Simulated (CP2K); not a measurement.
**Near-edge X-ray absorption of tetrahydrothiophene by TDDFT**

Where do the core excitations of tetrahydrothiophene lie (C K edge), and which settings decide that?

Program: CP2K 2026.2. Level of theory: linear-response TDDFT with core-valence separation, all-electron GAPW. Results are calculated unless marked as measured.

This is a report of a sequence of runs, with most program output left out.

### 1. The structure

Bond lengths: C1–C2 1.521 Å, C2–C3 1.519 Å, C3–S4 1.814 Å, C1–C5 1.519 Å, S4–C5 1.814 Å, C1–H6 1.095 Å, C1–H7 1.097 Å, C2–H8 1.095 Å, C2–H9 1.097 Å, C3–H10 1.094 Å, C3–H11 1.093 Å, C5–H12 1.094 Å, C5–H13 1.093 Å. Angles: C1–C2–C3 106.5°, C1–C2–H8 111.5°, C1–C2–H9 110.2°, C3–C2–H8 111.1°, C3–C2–H9 110.4°, H8–C2–H9 107.3°, C2–C1–C5 106.5°, C2–C1–H6 111.5°, C2–C1–H7 110.2°, C5–C1–H6 111.1°, C5–C1–H7 110.4°, H6–C1–H7 107.3°, C2–C3–S4 105.0°, C2–C3–H10 111.1°.

### 2. Geometry

The start structure is a rough guess, built from the bonding pattern.

The input, run.inp:

```
&GLOBAL
  PROJECT mol
  RUN_TYPE GEO_OPT
  PRINT_LEVEL LOW
  PREFERRED_DIAG_LIBRARY SCALAPACK
&END GLOBAL
&MOTION
  &GEO_OPT
    OPTIMIZER BFGS
    MAX_ITER 60
    MAX_FORCE 6.0E-4
    MAX_DR 6.0E-3
    RMS_DR 3.0E-3
  &END GEO_OPT
&END MOTION
&FORCE_EVAL
  &DFT
    BASIS_SET_FILE_NAME BASIS_MOLOPT_UZH
    POTENTIAL_FILE_NAME POTENTIAL_UZH
    CHARGE 0
    &MGRID
      CUTOFF 320
      REL_CUTOFF 40
    &END MGRID
    &SCF
      EPS_SCF 1.0E-6
      MAX_SCF 60
    &END SCF
    &XC
      &XC_FUNCTIONAL PBE
      &END XC_FUNCTIONAL
    &END XC
  &END DFT
  &SUBSYS
    &CELL
      ABC 12 12 12
      PERIODIC XYZ
    &END CELL
    &TOPOLOGY
      &CENTER_COORDINATES
      &END CENTER_COORDINATES
    &END TOPOLOGY
    &COORD
      C     0.551100   -0.834900   -0.250000
      C    -0.856000   -0.524100    0.236400
      C    -1.158100    0.899600   -0.199100
      S     0.403300    1.797900    0.018000
      C     1.430600    0.314800    0.211300
      H     0.910600   -1.789400    0.147700
      H     0.565000   -0.911500   -1.344700
      H    -1.587000   -1.225900   -0.178000
      H    -0.906000   -0.608300    1.329500
      H    -1.441200    0.936100   -1.255600
      H    -1.958000    1.348700    0.395700
      H     1.697600    0.206700    1.267100
      H     2.348100    0.390500   -0.378200
    &END COORD
    &KIND C
      BASIS_SET TZV2P-MOLOPT-PBE-GTH-q4
      POTENTIAL GTH-PBE-q4
    &END KIND
    &KIND S
      BASIS_SET TZV2P-MOLOPT-PBE-GTH-q6
      POTENTIAL GTH-PBE-q6
    &END KIND
    &KIND H
      BASIS_SET TZV2P-MOLOPT-PBE-GTH-q1
      POTENTIAL GTH-PBE-q1
    &END KIND
  &END SUBSYS
&END FORCE_EVAL
```

On the command line:

```bash
$ OMP_NUM_THREADS=2 cp2k.psmp -i run.inp -o run.out
```

The job ended after 87 s (2 threads of Arm Neoverse V1, shared host; peak memory 0.98 GiB).

The optimisation converged. Bond lengths (Å): C1–C2 1.532, C1–C5 1.531, C2–C3 1.532, C3–S4 1.841, S4–C5 1.841, C–H 1.097 to 1.100.

### 3. C K edge, PBEh(45%), aug-cc-pVDZ

One atom of each bonding pattern is excited: C1 (bonded to 2 C and 2 H), counted 2 times and C3 (bonded to C, S and 2 H), counted 2 times.

The input, run.inp:

```
&GLOBAL
  PROJECT mol
  RUN_TYPE ENERGY
  PRINT_LEVEL LOW
  PREFERRED_DIAG_LIBRARY SCALAPACK
&END GLOBAL
&FORCE_EVAL
  &DFT
    BASIS_SET_FILE_NAME EMSL_BASIS_SETS
    POTENTIAL_FILE_NAME POTENTIAL
    AUTO_BASIS RI_XAS MEDIUM
    CHARGE 0
    &MGRID
      CUTOFF 300
      REL_CUTOFF 50
      NGRIDS 5
    &END MGRID
    &QS
      METHOD GAPW
    &END QS
    &POISSON
      PERIODIC NONE
      PSOLVER WAVELET
    &END POISSON
    &SCF
      SCF_GUESS ATOMIC
      EPS_SCF 1.0E-07
      MAX_SCF 60
    &END SCF
    &XC
      &XC_FUNCTIONAL
        &HYB_GGA_XC_PBEH
          _BETA 0.45
        &END HYB_GGA_XC_PBEH
      &END XC_FUNCTIONAL
      &HF
        FRACTION 0.45
        &MEMORY
          MAX_MEMORY 6000
        &END MEMORY
      &END HF
    &END XC
    &XAS_TDP
      &DONOR_STATES
        DEFINE_EXCITED BY_INDEX
        ATOM_LIST 1 3
        STATE_TYPES 1s 1s
        N_SEARCH 9
        LOCALIZE
      &END DONOR_STATES
      TAMM_DANCOFF T
      N_EXCITED 30
      GRID C 150 200
      &KERNEL
        RI_REGION 3
        &XC_FUNCTIONAL
          &HYB_GGA_XC_PBEH
            _BETA 0.45
          &END HYB_GGA_XC_PBEH
        &END XC_FUNCTIONAL
        &EXACT_EXCHANGE
          FRACTION 0.45
        &END EXACT_EXCHANGE
      &END KERNEL
    &END XAS_TDP
    &LOCALIZE
    &END LOCALIZE
  &END DFT
  &SUBSYS
    &CELL
      ABC 13 13 13
      PERIODIC NONE
    &END CELL
    &TOPOLOGY
      &CENTER_COORDINATES
      &END CENTER_COORDINATES
    &END TOPOLOGY
    &COORD
      C     0.554681   -0.854091   -0.245245
      C    -0.866953   -0.540535    0.231250
      C    -1.160856    0.897967   -0.205952
      S     0.410240    1.831252    0.018336
      C     1.431716    0.312820    0.217718
      H     0.925171   -1.811363    0.149647
      H     0.570918   -0.918444   -1.343627
      H    -1.608836   -1.240654   -0.179769
      H    -0.913519   -0.612167    1.328371
      H    -1.458883    0.940474   -1.262673
      H    -1.945033    1.372726    0.396006
      H     1.714871    0.203544    1.273855
      H     2.346483    0.418470   -0.377916
    &END COORD
    &KIND C
      BASIS_SET aug-cc-pVDZ
      POTENTIAL ALL
    &END KIND
    &KIND S
      BASIS_SET aug-cc-pVDZ
      POTENTIAL ALL
    &END KIND
    &KIND H
      BASIS_SET aug-cc-pVDZ
      POTENTIAL ALL
    &END KIND
  &END SUBSYS
&END FORCE_EVAL
```

The job ended after 78 s (2 threads; peak memory 2 GiB).

191 basis functions. The leading line of an atom is its first one with 35 % of the strongest within 2.5 eV of its lowest line over the strength cut. The first lines with a strength over 0.0015, states within 0.01 eV together:

| atom | energy (eV) | states | strength, one atom |
| --- | --- | --- | --- |
| C1 (bonded to 2 C and 2 H), 2 alike | 283.95 | 1 | 0.0092 |
|  | 284.46 | 1 | 0.0184 |
|  | 284.78 | 1 | 0.0088 |
|  | 285.19 | 1 | 0.0021 |
|  | 285.39 | 1 | 0.0027 |
|  | 285.67 | 1 | 0.0043 |
|  | 285.79 | 1 | 0.0023 |
| C3 (bonded to C, S and 2 H), 2 alike | 283.82 | 1 | 0.0437 |
|  | 284.57 | 1 | 0.0123 |
|  | 285.05 | 1 | 0.0186 |
|  | 285.36 | 1 | 0.0030 |
|  | 286.24 | 1 | 0.0048 |
|  | 286.41 | 1 | 0.0023 |
|  | 287.12 | 1 | 0.0100 |

On this uncorrected scale the thresholds (GW2X ionisation energy less its shift, from the run below) lie at C1 286.1 and C3 286.6 eV; lines above them are discretised continuum.

Broadened with Gaussians of full width 0.5 eV, alike atoms added (oscillator strength per eV; rows of zeros left out):

| E (eV) | sum | C1 | C3 |
| --- | --- | --- | --- |
| 283.25 | 0.005 | 0.000 | 0.005 |
| 283.50 | 0.058 | 0.004 | 0.054 |
| 283.75 | 0.177 | 0.022 | 0.155 |
| 284.00 | 0.155 | 0.040 | 0.115 |
| 284.25 | 0.092 | 0.056 | 0.036 |
| 284.50 | 0.130 | 0.083 | 0.047 |
| 284.75 | 0.120 | 0.062 | 0.058 |
| 285.00 | 0.106 | 0.030 | 0.077 |
| 285.25 | 0.076 | 0.021 | 0.055 |
| 285.50 | 0.045 | 0.028 | 0.017 |
| 285.75 | 0.041 | 0.035 | 0.007 |
| 286.00 | 0.045 | 0.031 | 0.014 |
| 286.25 | 0.053 | 0.026 | 0.027 |
| 286.50 | 0.078 | 0.057 | 0.022 |
| 286.75 | 0.113 | 0.096 | 0.017 |
| 287.00 | 0.127 | 0.087 | 0.040 |
| 287.25 | 0.124 | 0.061 | 0.063 |
| 287.50 | 0.105 | 0.044 | 0.060 |
| 287.75 | 0.080 | 0.025 | 0.055 |
| 288.00 | 0.071 | 0.018 | 0.053 |
| 288.25 | 0.057 | 0.029 | 0.028 |
| 288.50 | 0.064 | 0.040 | 0.024 |
| 288.75 | 0.113 | 0.073 | 0.040 |
| 289.00 | 0.110 | 0.075 | 0.035 |
| 289.25 | 0.067 | 0.035 | 0.032 |
| 289.50 | 0.049 | 0.017 | 0.031 |

### 4. GW2X correction, C K edge

Changed: GW2X switched on. The orbitals of the earlier run with this functional and basis are copied in, so most of the SCF is skipped.

run.inp, as its differences from that of step 3:

```diff
@@ -25,3 +25,3 @@
     &SCF
-      SCF_GUESS ATOMIC
+      SCF_GUESS RESTART
       EPS_SCF 1.0E-07
@@ -64,2 +64,4 @@
       &END KERNEL
+      &GW2X
+      &END GW2X
     &END XAS_TDP
```

Run time: 34 s. Hardware: 2 threads; peak memory 2.1 GiB.

The closing ENERGY line (-553.670 Ha) differs from the SCF total energy (-555.184 Ha); it is printed after the GW2X step and isn't used here.

Against PBEh(45%) in aug-cc-pVDZ, the leading lines move by +5.92 eV (C1, to 289.87) and +5.57 eV (C3, to 289.39).

| atom | GW2X shift (eV) | core ionisation energy (eV) | leading line (eV) | term value (eV) |
| --- | --- | --- | --- | --- |
| C1 | 5.91 | 292.01 | 289.87 | 2.14 |
| C3 | 5.57 | 292.16 | 289.39 | 2.77 |

### 5. Another functional, C K edge

Changed: functional from PBEh(45%) to PBEh(60%).

run.inp, as its differences from that of step 3:

```diff
@@ -32,3 +32,3 @@
         &HYB_GGA_XC_PBEH
-          _BETA 0.45
+          _BETA 0.60
         &END HYB_GGA_XC_PBEH
@@ -36,3 +36,3 @@
       &HF
-        FRACTION 0.45
+        FRACTION 0.6
         &MEMORY
@@ -57,3 +57,3 @@
           &HYB_GGA_XC_PBEH
-            _BETA 0.45
+            _BETA 0.60
           &END HYB_GGA_XC_PBEH
@@ -61,3 +61,3 @@
         &EXACT_EXCHANGE
-          FRACTION 0.45
+          FRACTION 0.6
         &END EXACT_EXCHANGE
```

It took 83 s on 2 threads; peak memory 2 GiB.

Against PBEh(45%) in aug-cc-pVDZ, the leading lines move by +4.74 eV (C1, to 288.69) and +4.08 eV (C3, to 287.90); the strength of C1's goes from 0.0092 to 0.0161. The next line of C1 over the strength cut lies 0.39 eV higher, against 0.51.

### 6. Another basis, C K edge

Changed: basis from aug-cc-pVDZ to aug-pc-1.

run.inp, as its differences from that of step 3:

```diff
@@ -93,3 +93,3 @@
     &KIND C
-      BASIS_SET aug-cc-pVDZ
+      BASIS_SET aug-pc-1
       POTENTIAL ALL
@@ -97,3 +97,3 @@
     &KIND S
-      BASIS_SET aug-cc-pVDZ
+      BASIS_SET aug-pc-1
       POTENTIAL ALL
@@ -101,3 +101,3 @@
     &KIND H
-      BASIS_SET aug-cc-pVDZ
+      BASIS_SET aug-pc-1
       POTENTIAL ALL
```

It took 79 s on 2 threads; peak memory 2 GiB.

Against PBEh(45%) in aug-cc-pVDZ, the leading lines move by -0.25 eV (C1, to 283.70) and -0.31 eV (C3, to 283.51).

| atom | energy (eV) | states | strength, one atom |
| --- | --- | --- | --- |
| C1 (bonded to 2 C and 2 H), 2 alike | 283.70 | 1 | 0.0093 |
|  | 284.22 | 1 | 0.0185 |
|  | 284.50 | 1 | 0.0092 |
|  | 284.91 | 1 | 0.0020 |
| C3 (bonded to C, S and 2 H), 2 alike | 283.51 | 1 | 0.0453 |
|  | 284.30 | 1 | 0.0125 |
|  | 284.79 | 1 | 0.0189 |
|  | 285.06 | 1 | 0.0030 |

### 7. Full TDDFT, C K edge

Changed: the Tamm–Dancoff approximation dropped. The orbitals of the earlier run with this functional and basis are copied in, so most of the SCF is skipped.

run.inp, as its differences from that of step 3:

```diff
@@ -25,3 +25,3 @@
     &SCF
-      SCF_GUESS ATOMIC
+      SCF_GUESS RESTART
       EPS_SCF 1.0E-07
@@ -50,3 +50,3 @@
       &END DONOR_STATES
-      TAMM_DANCOFF T
+      TAMM_DANCOFF F
       N_EXCITED 30
```

Wall time 31 s (2 threads); peak memory 2 GiB; 55 s of CPU time.

Against PBEh(45%) in aug-cc-pVDZ, the leading lines stay where they were.

### 8. The C K edge level by level

| level | exact exchange (%) | C1 (eV) | C3 (eV) |
| --- | --- | --- | --- |
| PBEh(45%) | 45 | 283.95 | 283.82 |
| PBEh(60%) | 60 | 288.69 | 287.90 |
| PBEh(45%) + GW2X | 45 | 289.87 | 289.39 |

Leading lines.

### 9. Outcome

```
C 1s ionisation energy, PBEh(45%) + GW2X  : C1 292.01 and C3 292.16 eV
C K edge, leading lines, PBEh(45%) + GW2X : C1 289.87 eV and C3 289.39 eV
```

**Reading.** At the C K edge the leading line of C1 moves from 283.9 eV (PBEh(45%)) to 288.7 eV (PBEh(60%)); with GW2X it lies at 289.9 eV (PBEh(45%)). At PBEh(45%) + GW2X the leading lines run from C3 (bonded to C, S and 2 H) to C1 (bonded to 2 C and 2 H) over 0.48 eV. Lines are vertical, at one geometry, with no vibrational structure. GW2X ionisation energies and lines can be off by 1 to 2 eV either way, and a good line position may hide errors that cancel. These values hold no scalar relativity, about 0.1 eV for C 1s. Rydberg lines, and the discretised continuum above threshold, depend on the basis and the box.

[Logs are printed without paths, hosts, clocks, repeated set-up lines and the standing remarks that a program may print on its own settings, such as how far it seeks lower states.]

[Hosts, paths, dates, database ids (printed as entryN), source tags and the programs' standing remarks are cut or masked in the printed files.]
